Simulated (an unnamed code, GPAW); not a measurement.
# Sc/Cu(100): simulated STM images, part 2 of 3

What would a tunnelling microscope show on Sc/Cu(100)?

GPAW 26.7.0 and the unnamed code; unnamed-code plane waves; slab in vacuum with a dipole correction, relaxation (the session's first sound run).

So far, lower work function (eV): step 2 (relaxing the atoms, PBE) 4.51; step 3 (the slab's potential, PBE, GPAW) 4.49.

## (4) A second plane-wave code

A second program with its own datasets checks the number independently.

This step: unnamed-code plane waves; slab in vacuum with a dipole correction (unnamed code).

File input.yaml:

```yaml
crystal:
  lattice:
    - [5.1053109602, 0.0, 0.0]
    - [0.0, 5.1053109602, 0.0]
    - [0.0, 0.0, 24.586]
  atoms:
    - { symbol: Cu, position: [0.25, 0.25, 0.3253884324] }
    - { symbol: Cu, position: [0.0, 0.0, 0.3988041975] }
    - { symbol: Cu, position: [0.25, 0.25, 0.4722199626] }
    - { symbol: Cu, position: [0.0, 0.0, 0.5387651369] }
    - { symbol: Cu, position: [0.25, 0.75, 0.3253884324] }
    - { symbol: Cu, position: [0.0, 0.5, 0.3988041975] }
    - { symbol: Cu, position: [0.25, 0.75, 0.4722199626] }
    - { symbol: Cu, position: [0.0, 0.5, 0.5748478835] }
    - { symbol: Cu, position: [0.75, 0.25, 0.3253884324] }
    - { symbol: Cu, position: [0.5, 0.0, 0.3988041975] }
    - { symbol: Cu, position: [0.75, 0.25, 0.4722199626] }
    - { symbol: Cu, position: [0.5, 0.0, 0.5748478835] }
    - { symbol: Cu, position: [0.75, 0.75, 0.3253884324] }
    - { symbol: Cu, position: [0.5, 0.5, 0.3988041975] }
    - { symbol: Cu, position: [0.75, 0.75, 0.4722199626] }
    - { symbol: Cu, position: [0.5, 0.5, 0.5387651369] }
    - { symbol: Sc, position: [0.0, 0.0, 0.63625222] }
    - { symbol: Sc, position: [0.5, 0.5, 0.63625222] }
kpoints:
  mp_grid: { grid: [6, 6, 1] }
hamiltonian:
  xc: pbe
scf:
  occupations: { method: fermi_dirac, width: 0.1 }
efield:
  axis: 3
  dipole_correction: true
  ramp_width: 0.05
output:
  forces: true
  band_densities:
    - { e_range: [-2.0, 0] }
    - { e_range: [-1.0, 0] }
    - { e_range: [0, 1.5] }
  write_potential: true
  write_density: true
  volumetric_format: npy
```

On the command line:

```sh
dft run input.yaml --threads 4 --pin off --max-ram 8192MiB --backend cpu --events-out ev --progress --plain --runs-dir out
```

Run time: 27 s. Hardware: 4 threads of Intel Xeon 6975P-C (Granite Rapids), shared host; peak memory 2.9 GiB; 1.8 min of CPU time.

Numbers from this step:

```
upper work function            : 3.201 eV
lower work function            : 4.507 eV
dipole along the normal        : 0.1881 e·Å
dipole field                   : 0.05310 V/Å
vacuum level above             : 6.548 eV
vacuum level below             : 7.854 eV
corrugation e range -2 0 4     : 0.05431 Å
decay e range -2 0             : 0.9320 Å⁻¹
apparent barrier e range -2 0  : 3.309 eV, hbar² kappa² / 2m (holds the in-plane momentum too)
corrugation e range -1 0 4     : 0.06510 Å
decay e range -1 0             : 0.9098 Å⁻¹
apparent barrier e range -1 0  : 3.154 eV, hbar² kappa² / 2m (holds the in-plane momentum too)
corrugation e range 0 1.5 4    : 0.1975 Å
decay e range 0 1.5            : 0.8167 Å⁻¹
apparent barrier e range 0 1.5 : 2.541 eV, hbar² kappa² / 2m (holds the in-plane momentum too)
```

The electrostatic potential energy of an electron (with the applied field's), less the Fermi level, planar mean oscillates, so the rows of the table below give means over windows of 1.91 Å about each position, cut where the curve ends. Its maxima inside the range that stand out by 2 % of the span (Å: eV): 8.9: -1.85, 10.7: -2.03, 12.6: -2.07, 14.9: -3.67. Its minima: 8.1: -14.3, 9.8: -14.7, 11.6: -14.7, 13.7: -9.11, 15.7: -9.05.

Table of electrostatic potential energy of an electron (with the applied field's), less the Fermi level, planar mean by z; means over each step:

```csv
z (Å),"electrostatic potential energy of an electron (with the applied field's), less the Fermi level, planar mean (eV)"
0.95,4.50
2.86,4.51
4.77,4.48
6.68,1.19
8.59,-8.84
10.50,-9.06
12.41,-7.51
14.32,-6.52
16.23,-3.93
18.14,2.82
20.05,3.19
21.96,3.20
23.87,3.51
```

The valence density, planar mean oscillates, so the rows of the table below give means over windows of 1.64 Å about each position, cut where the curve ends. Its maxima inside the range that stand out by 2 % of the span (Å: e/Å³): 8.1: 3.99, 9.8: 4.07, 11.6: 4.11, 13.2: 2.14, 14.1: 2.11, 15.6: 0.747. Its minima: 8.9: 0.309, 10.7: 0.315, 12.4: 0.307, 13.7: 1.08, 14.9: 0.287.

Table of valence density, planar mean by z; means over each step:

```csv
z (Å),"valence density, planar mean (e/Å³)"
4.10,1.2e-4
5.74,0.00775
7.38,1.32
9.02,1.42
10.66,1.39
12.30,1.50
13.94,1.46
15.58,0.491
17.22,0.0327
18.86,0.00175
20.50,8.1e-5
```

E_range_-2_0. Table of planar mean of the window's density by height over the top atom:

```csv
height over the top atom (Å),planar mean of the window's density (e/Å³)
1.50,0.0160
1.70,0.0123
1.90,0.00931
2.10,0.00688
2.30,0.00499
2.50,0.00357
2.70,0.00253
2.90,0.00177
3.10,0.00124
3.30,8.6e-4
3.50,6.0e-4
3.70,4.1e-4
3.90,2.8e-4
4.10,2.0e-4
4.30,1.3e-4
4.50,9.2e-5
4.70,6.3e-5
4.90,4.3e-5
5.10,2.9e-5
5.30,2.0e-5
5.50,1.4e-5
5.70,9.3e-6
5.90,6.4e-6
6.10,4.3e-6
6.30,2.9e-6
6.50,2.0e-6
6.70,1.4e-6
6.90,9.3e-7
7.10,6.3e-7
7.30,4.3e-7
```

Density over a1 and a2. Constant height 4 Å over the top atom, window e_range_-2_0.

Ten even steps from '0' (2.23 × 1e-4 e/Å³) to '9' (2.46 × 1e-4 e/Å³), each cell a mean:
```
000012234566788999999988766543221000
001112334566788899999888766543321110
111223344566777888888877766544332211
233333445556667777777776665554433333
444444455555566666666666555555444444
555555555555555544444555555555555555
777666665554443333333334445556666677
888777665544332222222223344556677788
998887766543322111111122334566778889
999988766543221100000112234566788999
999988776543211000000011234567788999
999988766543221000000012234566788999
999888766543321110001112334566788899
888877766544332211111223344566777888
777776665554433333233333445556667777
666666555555444444444444455555566666
444555555555555555555555555555555544
333334445556666677777666665554443333
222223344556677788888777665544332222
111122334566778889998887766543322111
000112234566788999999988766543221100
000011234567788999999988776543211000
```
Columns: a1 from 0 to 0.972; rows upwards: a2 from 0 to 0.972.

Tip height over the top atom over a1 and a2. Constant current at the density 2.354e-04 e/Å^3, window e_range_-2_0.

Ten even steps from '0' (3.970 Å) to '9' (4.025 Å), each cell a mean:
```
000012234567788999999988776543221000
001112334566788899999888766543321110
111223345566778888888887766554332211
333334445566667777777776666554443333
444445555556666666666666665555554444
555555555555555555555555555555555555
777766665555444333333344455556666777
888777766554433222222233445566777788
998887766544322111111122344566778889
999988776543321100000112334567788999
999988776543221000000012234567788999
999988776543221000000012234567788999
999888766543321110001112334566788899
888887766554332211111223345566778888
777776666554443333333334445566667777
666666665555544444444444555556666666
555555555555555555555555555555555555
333344455556666777777766665555444333
222233445566777788888777766554433222
111122344566778889998887766544322111
000112334567788999999988776543321100
000012234567788999999988776543221000
```
Columns: a1 from 0 to 0.972; rows upwards: a2 from 0 to 0.972.

E_range_-1_0. Planar mean of the window's density against height over the top atom:

```csv
height over the top atom (Å),planar mean of the window's density (e/Å³)
1.50,0.0123
1.70,0.00957
1.90,0.00730
2.10,0.00545
2.30,0.00400
2.50,0.00289
2.70,0.00207
2.90,0.00147
3.10,0.00103
3.30,7.3e-4
3.50,5.1e-4
3.70,3.5e-4
3.90,2.5e-4
4.10,1.7e-4
4.30,1.2e-4
4.50,8.2e-5
4.70,5.7e-5
4.90,3.9e-5
5.10,2.7e-5
5.30,1.8e-5
5.50,1.3e-5
5.70,8.7e-6
5.90,5.9e-6
6.10,4.1e-6
6.30,2.8e-6
6.50,1.9e-6
6.70,1.3e-6
6.90,8.9e-7
7.10,6.1e-7
7.30,4.1e-7
```

Density over a1 and a2. Constant height 4 Å over the top atom, window e_range_-1_0.

Ten even steps from '_' (1.93 × 1e-4 e/Å³) to '@' (2.17 × 1e-4 e/Å³), each cell a mean:
```
________..::::--==++**####%%%%@@@@@@@@@@@@@@%%%%####**++==--::::..______
____......::----==++****##%%%%%%@@@@@@@@@@%%%%%%##****++==----::......__
......::::----====++****####%%%%%%%%%%%%%%%%%%####****++====----::::....
------------====++++++******##################******++++++====----------
============++++++++++++**************************++++++++++++==========
++++++++++++++++++++++++++++++++++======++++++++++++++++++++++++++++++++
######**********++++++========--------------========++++++**********####
%%%%%%######******++++==------::::::::::::::------==++++******######%%%%
@@@@%%%%%%####****++====--::::..............::::--====++****####%%%%%%@@
@@@@@@@@%%%%##****++==--::::....__________....::::--==++****##%%%%@@@@@@
@@@@@@@@%%%%####**++==--::::..______________..::::--==++**####%%%%@@@@@@
@@@@@@@@%%%%####**++==--::::..______________..::::--==++**####%%%%@@@@@@
@@@@@@%%%%%%##****++==----::......______......::----==++****##%%%%%%@@@@
%%%%%%%%%%####****++====----::::..........::::----====++****####%%%%%%%%
##########******++++++====----------------------====++++++******########
**************++++++++++++======================++++++++++++************
====++++++++++++++++++++++++++++++++++++++++++++++++++++++++++++++++++==
--------========++++++**********##########**********++++++========------
::::::::------==++++******######%%%%%%%%%%######******++++==------::::::
........::::--====++****####%%%%%%@@@@@@%%%%%%####****++====--::::......
______....::::--==++****##%%%%@@@@@@@@@@@@@@%%%%##****++==--::::....____
________..::::--==++**####%%%%@@@@@@@@@@@@@@%%%%####**++==--::::..______
```
Columns: a1 from 0 to 0.972; rows upwards: a2 from 0 to 0.972.

Tip height over the top atom over a1 and a2. Constant current at the density 2.055e-04 e/Å^3, window e_range_-1_0.

Ten even steps from '0' (3.964 Å) to '9' (4.029 Å), each cell a mean:
```
000012334567788999999988776543321000
001122344567788899999888776544322110
112223345566778888888887766554332221
333334455566677777777777666555443333
444445555566666666666666666555554444
666666555555555555555555555555566666
777776666555444433333444455566667777
888877766554433222222233445566777888
999888776554322111111122345567788899
999988776544321100000112344567788999
999998776543221000000012234567789999
999988776543321000000012334567788999
999888776544322110001122344567788899
888887766554332221112223345566778888
777777666555443333333334455566677777
666666666555554444444445555566666666
555555555555566666666666555555555555
333444455566667777777776666555444433
222233445566777888888877766554433222
111122345567788899999888776554322111
000112344567788999999988776544321100
000012234567789999999998776543221000
```
Columns: a1 from 0 to 0.972; rows upwards: a2 from 0 to 0.972.

E_range_0_1.5. Table of planar mean of the window's density by height over the top atom:

```csv
height over the top atom (Å),planar mean of the window's density (e/Å³)
1.50,0.0506
1.70,0.0393
1.90,0.0301
2.10,0.0228
2.30,0.0171
2.50,0.0126
2.70,0.00930
2.90,0.00680
3.10,0.00495
3.30,0.00360
3.50,0.00261
3.70,0.00189
3.90,0.00136
4.10,9.8e-4
4.30,7.1e-4
4.50,5.1e-4
4.70,3.7e-4
4.90,2.6e-4
5.10,1.9e-4
5.30,1.3e-4
5.50,9.5e-5
5.70,6.8e-5
5.90,4.8e-5
6.10,3.4e-5
6.30,2.4e-5
6.50,1.7e-5
6.70,1.2e-5
6.90,8.7e-6
7.10,6.2e-6
7.30,4.4e-6
```

Density over a1 and a2. Constant height 4 Å over the top atom, window e_range_0_1.5.

Ten even steps from '_' (0.97 × 1e-3 e/Å³) to '@' (1.33 × 1e-3 e/Å³), each cell a mean:
```
@@@@@@@@%%%%##****++==--::::..______________..::::--==++****##%%%%@@@@@@
@@@@@@%%%%####****++==----::....__________....::----==++****####%%%%@@@@
%%%%%%%%######**++++====----::::..........::::----====++++**######%%%%%%
##########******++++++====--------::::::--------====++++++******########
************++++++++++++==========================++++++++++++**********
========++++++++++++++++++++++++++++++++++++++++++++++++++++++++++======
----------======++++++************######************++++++======--------
::::::::::----====++++****######%%%%%%%%%%######****++++====----::::::::
........::::----==++****####%%%%%%@@@@@@%%%%%%####****++==----::::......
______....::::--==++****##%%%%@@@@@@@@@@@@@@%%%%##****++==--::::....____
________....::--==++****##%%%%@@@@@@@@@@@@@@%%%%##****++==--::....______
________..::::--==++****##%%%%@@@@@@@@@@@@@@%%%%##****++==--::::..______
______....::----==++****####%%%%@@@@@@@@@@%%%%####****++==----::....____
......::::----====++++**######%%%%%%%%%%%%%%######**++++====----::::....
::::--------====++++++******##################******++++++====--------::
==============++++++++++++**********************++++++++++++============
++++++++++++++++++++++++++++++==============++++++++++++++++++++++++++++
####************++++++======------------------======++++++************##
%%%%%%######****++++====----::::::::::::::::::----====++++****######%%%%
@@@@%%%%%%####****++==----::::..............::::----==++****####%%%%%%@@
@@@@@@@@%%%%##****++==--::::....__________....::::--==++****##%%%%@@@@@@
@@@@@@@@%%%%##****++==--::....______________....::--==++****##%%%%@@@@@@
```
Columns: a1 from 0 to 0.972; rows upwards: a2 from 0 to 0.972.

(Part 2 of 3 ends here.)

[Logs are printed without paths, hosts, clocks, repeated set-up lines and the standing remarks that a program may print on its own settings, such as how far it seeks lower states.]

[Hosts, paths, dates, database ids (printed as entryN), source tags and the programs' standing remarks are cut or masked in the printed files.]
